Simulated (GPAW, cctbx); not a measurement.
# Reading charge transfer from structure factors

RbMgF3, Pm-3m (no. 221), a = 4.1067 Å, b = 4.1067 Å, c = 4.1067 Å, α = 90.00°, β = 90.00°, γ = 90.00°.

```
atom  mult.    x    y    z
 Rb1      1    0    0    0
 Mg1      1  1/2  1/2  1/2
  F1      3    0  1/2  1/2
```

The structure was built from the perovskite structure type, with a starting volume within about 10 % of a database entry's, and then relaxed; it need not be the stable form.

Absolute values of the static structure factors of the conventional cell from DFT (PBE, GPAW) against free spherical atoms, in electrons:

| hkl | d (Å) | free atoms | crystal |
| --- | --- | --- | --- |
| 010 | 4.107 | 14.95 | 14.83 |
| 011 | 2.904 | 32.66 | 32.34 |
| 111 | 2.371 | 39.73 | 40.45 |
| 020 | 2.053 | 53.33 | 53.88 |
| 021 | 1.837 | 13.02 | 12.87 |
| 121 | 1.677 | 27.61 | 27.55 |
| 022 | 1.452 | 43.71 | 43.79 |
| 122 | 1.369 | 12.20 | 12.19 |
| 030 | 1.369 | 12.20 | 12.09 |
| 031 | 1.299 | 24.78 | 24.83 |

**Question.** Which way does charge move, and which reflections show it best?

Project each element's phase sum on the total phase. |F| rises if density moves to atoms that scatter in phase and falls if it moves to atoms that scatter against it; the rule is for low angles, since changes of shape take over beyond. Where all elements are in phase the terms compete, and the compactness of the donor's and the acceptor's density matters too.

| hkl | Rb in phase | Mg in phase | F in phase | change (e) | (%) |
| --- | --- | --- | --- | --- | --- |
| 010 | +1.0 | -1.0 | -1.0 | -0.12 | -0.8 |
| 011 | +1.0 | +1.0 | -1.0 | -0.33 | -1.0 |
| 111 | +1.0 | -1.0 | +3.0 | +0.72 | +1.8 |
| 020 | +1.0 | +1.0 | +3.0 | +0.55 | +1.0 |
| 021 | +1.0 | -1.0 | -1.0 | -0.14 | -1.1 |
| 121 | +1.0 | +1.0 | -1.0 | -0.06 | -0.2 |
| 022 | +1.0 | +1.0 | +3.0 | +0.07 | +0.2 |
| 122 | +1.0 | -1.0 | -1.0 | -0.01 | 0.0 |

Low-angle reflections that set elements apart and change by more than 0.05 e: 010, 011, 111 and 021. The signs fit a gain of density on F and a loss on Rb and Mg. The best witness is 111, +1.8 %, where F enters with +3.0. The real-space density agrees: Voronoi charges Rb +0.21, Mg +0.37, F -0.19 e. The shortest bond, Mg–F, has Δρ = +0.02 e/Å³ at its midpoint, which with the charge transfer marks a mainly ionic contact.

What the underlying runs cost (RbMgF3), on shared hosts:

| program | run | level | atoms | k-mesh | cutoff | hardware | wall time |
| --- | --- | --- | --- | --- | --- | --- | --- |
| GPAW | relaxation | PBE | 5 | 4×4×4 | 900 eV | 4 MPI ranks of Arm Neoverse V2 | 20 s |
| GPAW | SCF and density | PBE | 5 | 5×5×5 | 550 eV | 4 MPI ranks of Arm Neoverse V2 | 5.9 s |
| cctbx | structure factors | – | – | – | – | 1 thread of Arm Neoverse V2 | 0.24 s |

Each time is that of one step. Some steps read the files of earlier runs, which need not all be listed here.

[Outputs are excerpts: Python notices, other lines and further rows are left out; steps that failed or that the build refused (PBEsol, TPSS) are not shown.]

[Logs are printed without paths, hosts, clocks, repeated set-up lines and the standing remarks that a program may print on its own settings, such as how far it seeks lower states.]
